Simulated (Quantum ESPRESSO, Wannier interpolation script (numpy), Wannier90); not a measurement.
# 1T MnS2 monolayer: anomalous Hall and Nernst conductivities from Wannier functions, part 2 of 2

Wanted: a Wannier model of 1T MnS2 monolayer with spin–orbit coupling, checked against the run, and its Hall response.

Quantum ESPRESSO and Wannier90; PBE with U = 4 eV on Mn, plane waves, spinors with spin–orbit coupling; Wannier interpolation.

So far. Step 3 (Relaxation): Over 10 geometries the lattice constant goes from 3.474 to 3.498 Å and the thickness between the outer atoms from 2.65 to 2.64 Å; the total force ends at 0.0022 eV/Å. Step 4 (The state with spin–orbit coupling): The run ends ferromagnetic, in the typed pattern.

### Step 8. Subspace and localisation

Level of this step: PBE+U plane-wave DFT on spinors with spin-orbit coupling, PseudoDojo norm-conserving fully relativistic potentials; Wannier functions (Wannier90).

Wannier90 first disentangles the subspace, then fixes the gauge.

Input file w.win:

```
num_wann = 28
num_bands = 94
exclude_bands = 1-8
dis_win_max = 19.69
dis_froz_max = 1.86
dis_num_iter = 200
dis_conv_tol = 1e-7
dis_mix_ratio = 0.8
num_iter = 200
conv_tol = 1e-6
conv_window = 4
num_print_cycles = 50
guiding_centres = true
spinors = true
spn_formatted = true
write_u_matrices = true
begin projections
f=0.000000,0.000000,0.500000:s;d
f=0.333333,0.666667,0.583340:s;p
f=0.666667,0.333333,0.416660:s;p
end projections
begin unit_cell_cart
ang
 3.49775480 0.00000000 0.00000000
 -1.74887740 3.02914451 0.00000000
 0.00000000 0.00000000 15.82000000
end unit_cell_cart
begin atoms_frac
Mn 0.00000000 0.00000000 0.50000000
S 0.33333333 0.66666667 0.58333986
S 0.66666667 0.33333333 0.41666014
end atoms_frac
mp_grid = 5 5 1
begin kpoints
 0.0000000000 0.0000000000 0.0000000000
 0.0000000000 0.2000000000 0.0000000000
 0.0000000000 0.4000000000 0.0000000000
 ... (the rest of the uniform mesh)
end kpoints
```

Started as:

```console
$ OMP_NUM_THREADS=1 mpirun -n 4 wannier90.x w > wannier90.out
```

The log of the run:

```text
[excerpt: banners, tables of k-points and intermediate centres left out]
                                    SYSTEM
                                    ------
                              Lattice Vectors (Ang)
                    a_1     3.497755   0.000000   0.000000
                    a_2    -1.748877   3.029145   0.000000
                    a_3     0.000000   0.000000  15.820000
                   Unit Cell Volume:     167.61614  (Ang^3)
                        Reciprocal-Space Vectors (Ang^-1)
                    b_1     1.796348   1.037122  -0.000000
                    b_2     0.000000   2.074244   0.000000
                    b_3     0.000000  -0.000000   0.397167
 *----------------------------------------------------------------------------*
 |   Site       Fractional Coordinate          Cartesian Coordinate (Ang)     |
 +----------------------------------------------------------------------------+
 | mn   1   0.00000   0.00000   0.50000   |    0.00000   0.00000   7.91000    |
 | s    1   0.33333   0.66667   0.58334   |   -0.00000   2.01943   9.22844    |
 | s    2   0.66667   0.33333   0.41666   |    1.74888   1.00971   6.59156    |
 *----------------------------------------------------------------------------*
                                ------------
                                K-POINT GRID
                                ------------
             Grid size =  5 x  5 x  1      Total points =   25
 *---------------------------------- MAIN ------------------------------------*
 |  Number of Wannier Functions               :                28             |
 |  Number of Objective Wannier Functions     :                28             |
[... cut ...]
[... further iterations ...]
    100    -0.983E-03     0.0405895037       30.5043215609       3.01  <-- CONV
    150    -0.558E-03     0.0436218370       30.4705202497       3.42  <-- CONV
    200    -0.134E-03     0.0149417360       30.4574666351       3.80  <-- CONV
 Final State
  WF centre and spread    1  ( -0.000000,  0.000000, -7.910000 )     2.27213918
  WF centre and spread    2  (  0.000000,  0.000000, -7.910000 )     2.45685442
  WF centre and spread    3  (  0.000000,  0.000000, -7.910000 )     0.56779172
  WF centre and spread    4  (  0.000000,  0.000000,  7.910000 )     0.94930056
  WF centre and spread    5  ( -0.000000,  0.000000, -7.910000 )     0.57884439
  WF centre and spread    6  ( -0.000000, -0.000000,  7.910000 )     0.77409938
  WF centre and spread    7  (  0.000000, -0.000000, -7.910000 )     0.57892942
  WF centre and spread    8  (  0.000000,  0.000000, -7.910000 )     0.77505603
  WF centre and spread    9  (  0.000000,  0.000000,  7.910000 )     0.57855381
  WF centre and spread   10  (  0.000000,  0.000000,  7.910000 )     0.99832818
  WF centre and spread   11  ( -0.000000,  0.000000, -7.910000 )     0.57830981
  WF centre and spread   12  ( -0.000000,  0.000000, -7.910000 )     0.99750626
  WF centre and spread   13  (  0.023444,  2.020904, -6.118107 )     1.16496323
  WF centre and spread   14  ( -0.041636,  2.043072, -6.113211 )     1.10849962
  WF centre and spread   15  (  0.062840,  1.552384, -6.802804 )     1.17896588
  WF centre and spread   16  ( -0.269390,  2.366938, -6.827505 )     1.11980645
  WF centre and spread   17  ( -0.446822,  2.190709, -6.780847 )     1.17995702
  WF centre and spread   18  (  0.464137,  2.081474, -6.751871 )     1.12302213
  WF centre and spread   19  (  0.359595,  2.313659, -6.818351 )     1.17946341
  WF centre and spread   20  ( -0.151366,  1.585422, -6.780153 )     1.12119896
  WF centre and spread   21  (  1.725434,  1.008240,  6.118107 )     1.16496324
  WF centre and spread   22  (  1.790514,  0.986073,  6.113211 )     1.10849963
  WF centre and spread   23  (  1.686038,  1.476761,  6.802804 )     1.17896586
  WF centre and spread   24  (  2.018266,  0.662206,  6.827506 )     1.11980645
  WF centre and spread   25  (  2.195699,  0.838435,  6.780847 )     1.17995702
  WF centre and spread   26  (  1.284740,  0.947672,  6.751870 )     1.12302221
  WF centre and spread   27  (  1.389282,  0.715486,  6.818351 )     1.17946340
  WF centre and spread   28  (  1.900244,  1.443722,  6.780153 )     1.12119896
  Sum of centres and spreads ( 13.991019, 24.233156,-31.640000 )    30.45746662
         Spreads (Ang^2)       Omega I      =    25.921268299
        ================       Omega D      =     0.009930405
                               Omega OD     =     4.526267931
    Final Spread (Ang^2)       Omega Total  =    30.457466635
 Writing checkpoint file w.chk... done
 *---------------------------------------------------------------------------*
 |                               PLOTTING                                    |
 *---------------------------------------------------------------------------*
 *===========================================================================*
 *===========================================================================*
 All done: wannier90 exiting
```

Read from the output:

```
gauge-invariant spread : 25.92 Å²
diagonal spread        : 0.009930 Å²
off-diagonal spread    : 4.526 Å²
total spread           : 30.46 Å²
```

### Step 9. Check of the interpolation

Before any sum the model is held against the path.

Input file w.win:

```
(the same file with)
geninterp = true
```

Started as:

```console
$ OMP_NUM_THREADS=1 postw90.x w > geninterp.out
```

The log of the run:

```text
[excerpt: banners, tables of k-points and intermediate centres left out]
                                    SYSTEM
                                    ------
                              Lattice Vectors (Ang)
                    a_1     3.497755   0.000000   0.000000
                    a_2    -1.748877   3.029145   0.000000
                    a_3     0.000000   0.000000  15.820000
                   Unit Cell Volume:     167.61614  (Ang^3)
                        Reciprocal-Space Vectors (Ang^-1)
                    b_1     1.796348   1.037122  -0.000000
                    b_2     0.000000   2.074244   0.000000
                    b_3     0.000000  -0.000000   0.397167
 *----------------------------------------------------------------------------*
 |   Site       Fractional Coordinate          Cartesian Coordinate (Ang)     |
 +----------------------------------------------------------------------------+
 | mn   1   0.00000   0.00000   0.50000   |    0.00000   0.00000   7.91000    |
 | s    1   0.33333   0.66667   0.58334   |   -0.00000   2.01943   9.22844    |
 | s    2   0.66667   0.33333   0.41666   |    1.74888   1.00971   6.59156    |
 *----------------------------------------------------------------------------*
 *-------------------------------- POSTW90 -----------------------------------*
 |  Number of Wannier Functions               :                28             |
 |  Number of electrons per state             :                 1             |
 |  Scissor shift applied to conduction bands :             0.000             |
 |  Number of valence bands                   :       not defined             |
 |  Fermi energy (eV)                         :             0.000             |
 |  Output verbosity (1=low, 5=high)          :                 1             |
[... cut ...]
 *----------------------------------------------------------------------------*
 *----------------------------------------------------------------------------*
 *------------------------Generic Band Interpolation--------------------------*
 |  Compute Properties at given k-points      :                 T             |
 |  Calculate band gradients                  :                 F             |
 |  Write data into a single file             :                 T             |
 *----------------------------------------------------------------------------*
 *---------------------------------- K-MESH ----------------------------------*
 +----------------------------------------------------------------------------+
 |                    Distance to Nearest-Neighbour Shells                    |
 |                    ------------------------------------                    |
 |          Shell             Distance (Ang^-1)          Multiplicity         |
 |          -----             -----------------          ------------         |
 +----------------------------------------------------------------------------+
 | The b-vectors are chosen automatically                                     |
 | The following shells are used:                       1,  2                 |
 +----------------------------------------------------------------------------+
 |                        Shell   # Nearest-Neighbours                        |
 |                        -----   --------------------                        |
 |                          1               2                                 |
 |                          2               6                                 |
 +----------------------------------------------------------------------------+
 | Completeness relation is fully satisfied [Eq. (B1), PRB 56, 12847 (1997)]  |
 +----------------------------------------------------------------------------+
 |                  b_k Vectors (Ang^-1) and Weights (Ang^2)                  |
 |                  ----------------------------------------                  |
 |            No.         b_k(x)      b_k(y)      b_k(z)        w_b           |
 |            ---        --------------------------------     --------        |
 +----------------------------------------------------------------------------+
 |                           b_k Directions (Ang^-1)                          |
 |                           -----------------------                          |
 |            No.           x           y           z                         |
 |            ---        --------------------------------                     |
 +----------------------------------------------------------------------------+
 Reading restart information from file w.chk :
 written on   at 01:14:30 ... done
 *---------------------------------------------------------------------------*
 |                      Generic Band Interpolation routines                  |
 *---------------------------------------------------------------------------*
 |                                All done.                                  |
 *---------------------------------------------------------------------------*
 *===========================================================================*
 *===========================================================================*
 All done: postw90 exiting
```

Wannier model against the run's bands. Electronic bands along the path, in eV, zero at the Fermi level; # counts the bands kept:

| point | #11 | #12 | #13 | #14 | #15 | #16 | #17 | #18 |
| --- | --- | --- | --- | --- | --- | --- | --- | --- |
| Γ | -0.59 | -0.52 | -0.15 | -0.08 | 1.21 | 1.25 | 2.15 | 2.19 |
| halfway | -1.44 | -1.12 | -0.94 | -0.90 | 0.03 | 1.05 | 2.13 | 2.83 |
| M | -2.17 | -2.13 | -1.87 | -1.77 | 0.67 | 1.00 | 1.94 | 2.74 |
| halfway | -2.27 | -2.17 | -2.09 | -1.84 | 0.36 | 0.62 | 2.40 | 2.63 |
| K | -2.55 | -2.55 | -2.14 | -2.13 | 0.29 | 0.30 | 2.73 | 2.81 |
| halfway | -1.94 | -1.85 | -1.16 | -0.70 | 0.34 | 0.52 | 2.58 | 2.71 |
| Γ | -0.59 | -0.52 | -0.15 | -0.08 | 1.21 | 1.25 | 2.15 | 2.19 |

The same for DFT:

| point | #11 | #12 | #13 | #14 | #15 | #16 | #17 | #18 |
| --- | --- | --- | --- | --- | --- | --- | --- | --- |
| Γ | -0.59 | -0.52 | -0.15 | -0.08 | 1.21 | 1.25 | 2.15 | 2.19 |
| M | -2.18 | -2.14 | -1.89 | -1.77 | 0.67 | 1.00 | 1.94 | 2.75 |
| K | -2.55 | -2.55 | -2.14 | -2.14 | 0.29 | 0.30 | 2.71 | 2.80 |
| Γ | -0.59 | -0.52 | -0.15 | -0.08 | 1.21 | 1.25 | 2.15 | 2.19 |

Numbers from this step:

- miss along the path near the Fermi energy, r.m.s.: 0.0108 eV
- miss along the path near the Fermi energy, largest: 0.0443 eV

### Step 10. Sums over the zone

The Berry curvature peaks sharply where spin–orbit coupling splits states near the Fermi energy, so the sum is repeated on finer meshes, and a temperature smooths the occupation step.

A script takes Wannier90's subspace and gauge as they are, with no iterations of its own, and reads the exact spin matrices. Pairs of states closer than 0.02 eV are damped in the spin and orbital sums (the key broadening serves the optics alone). Meshes are rounded to multiples of the Wannier mesh, and the results are averaged over the point group, which imposes its zeros and equalities. The cell holds 15.8 Å along the normal, vacuum included. Logs give S/cm of that cell; tables and results give the sheet's conductance, and components with a current or field along the normal have no meaning. The axis is that of the majority spin, which the programs print as a positive magnetization.

Input file berry.in:

```
seed = w
model = wannier90
reduce_mesh = true
fermi_energy = -1.22311
temperature = 300
threads = 4
moments = 0.000 0.000 3.686  0.000 -0.000 -0.353  0.000 -0.000 -0.353
meshes = 55 55 1  115 115 1  175 175 1
outer_window = -15.38 19.69
frozen_window = -15.38 1.86
broadening = 0.05
plane = -0.5 -0.5 -0.0  1 0 0  0 1 0
plane_points = 61
filled_bands = 19
```

Started as:

```console
$ python berry.py berry.in
```

The log of the run:

```text
Wannier interpolation of Berry-phase quantities

 bands 94, functions 28, k-points 25 (5 5 1), neighbours 8
 states in the outer window: 78 to 92; frozen: 24 to 24
 subspace: Omega_I = 25.9213 A^2 [...]; least singular value of the projections 3.89e-01; [...]; share on the trial orbitals 0.9754
 total spread 30.4575 A^2
   n      centre (A)                     spread (A^2)
   1    0.0000    0.0000    7.9100     2.2721
   2    0.0000    0.0000    7.9100     2.4569
   3    0.0000    0.0000    7.9100     0.5678
   4    0.0000    0.0000    7.9100     0.9493
   5    0.0000    0.0000    7.9100     0.5788
   6    0.0000    0.0000    7.9100     0.7741
[...]
sums are averaged over 12 operations of the point group (6 with time reversal)
 model ready after 1 s

 anomalous Hall conductivity at the Fermi level (S/cm)
   mesh            T = 0: yz          zx          xy    |  T: yz          zx          xy       seconds   points summed
   55   55    1          0.0         0.0        -3.3  |         0.0         0.0        -4.8       1.3      3025
  115  115    1          0.0         0.0        -3.8  |         0.0         0.0        -4.9       0.6      1400
  175  175    1          0.0         0.0        -3.8  |         0.0         0.0        -4.9       1.5      3000
 mesh 55 55 1: spin Hall z:xy x:yz y:zx       2.7      -1.3      -1.1; orbital    -297.5    -130.8    -156.3; Nernst   0.000   0.000  -0.018
 mesh 115 115 1: spin Hall z:xy x:yz y:zx       2.7      -1.3      -1.1; orbital    -297.2    -130.8    -156.2; Nernst   0.000   0.000  -0.017
 mesh 175 175 1: spin Hall z:xy x:yz y:zx       2.7      -1.3      -1.1; orbital    -297.3    -130.8    -156.3; Nernst   0.000   0.000  -0.018
 largest part removed by the averaging on the shifted mesh 55 55 1 (noise of model and mesh): ahc 0, shc 0, ohc 3

 at the Fermi level, T = 300 K: states below 19.046, density of states 0.887 /eV a cell
 anomalous Nernst conductivity yz zx xy (A/(m K)):     0.000     0.000    -0.018
 plasma energies xx yy zz (eV):    0.956    0.956    0.000
 spin moment of the model (muB):    0.000    0.000    3.045
 orbital moment about the atoms (muB):   0.0000   0.0000   0.0045
 spin Hall conductivity ((hbar/e) S/cm); rows current, columns field
   x         0.2        0.0        0.0
             0.0       -0.2       -1.3
             0.0        1.1        0.0
   y         0.0       -0.2        1.3
            -0.2        0.0        0.0
            -1.1        0.0        0.0
   z         0.0        2.7        0.0
            -2.7        0.0        0.0
             0.0        0.0        0.0
 orbital (atom-centred) Hall conductivity ((hbar/e) S/cm); rows current, columns field
   x        20.9        0.0        0.0
             0.0      -20.9     -130.8
             0.0      156.3        0.0
   y         0.0      -20.9      130.8
           -20.9        0.0        0.0
          -156.3        0.0        0.0
   z         0.0     -297.3        0.0
           297.3        0.0        0.0
             0.0        0.0        0.0
[...]
curvature map on 61 x 61 points: largest |Omega| x y z (A^2)        0.2        0.2        1.8

 hybrid Wannier centres of the lowest 19 bands of the model
   normal  place   least direct gap (eV)   Chern number
   b3      0.0          0.570                  0

 done after 7 s
```

Run time: 7.5 s. Hardware: 4 threads; peak memory 0.19 GiB.

The coarse mesh showed a gap, so the Fermi energy was left as typed; on the dense mesh the bands cross it and the electron count is off, so these sums are not taken as properties.

Numbers from this step:

```yaml
least_singular_value_of_the_projections: 0.3888
miss_along_the_path_near_the_fermi_energy_r_m_s: 0.0108 eV
miss_along_the_path_near_the_fermi_energy_largest: 0.0443 eV
```

### Step 11. Summary of results

| Quantity | Value |
| --- | --- |
| Hall conductivities | none obtained |

**Reading.** No Hall value is taken from this chain: the electron count at the typed Fermi energy is off, as told above.

[Logs and program files are shortened in this print: banners, set-up blocks, solver, clock and traceback lines can be left out without a mark of their own.]

[Logs are printed without paths, hosts, clocks, repeated set-up lines and the standing remarks that a program may print on its own settings, such as how far it seeks lower states.]

[Hosts, paths, dates, database ids (printed as entryN), source tags and the programs' standing remarks are cut or masked in the printed files.]

[Where a cell is said to come from a database of computed structures, the database is the Materials Project.]

[Lattice constants of own cells that a recipe calls measured were typed without a cited source.]

[This study's Quantum ESPRESSO runs used version 7.5.]
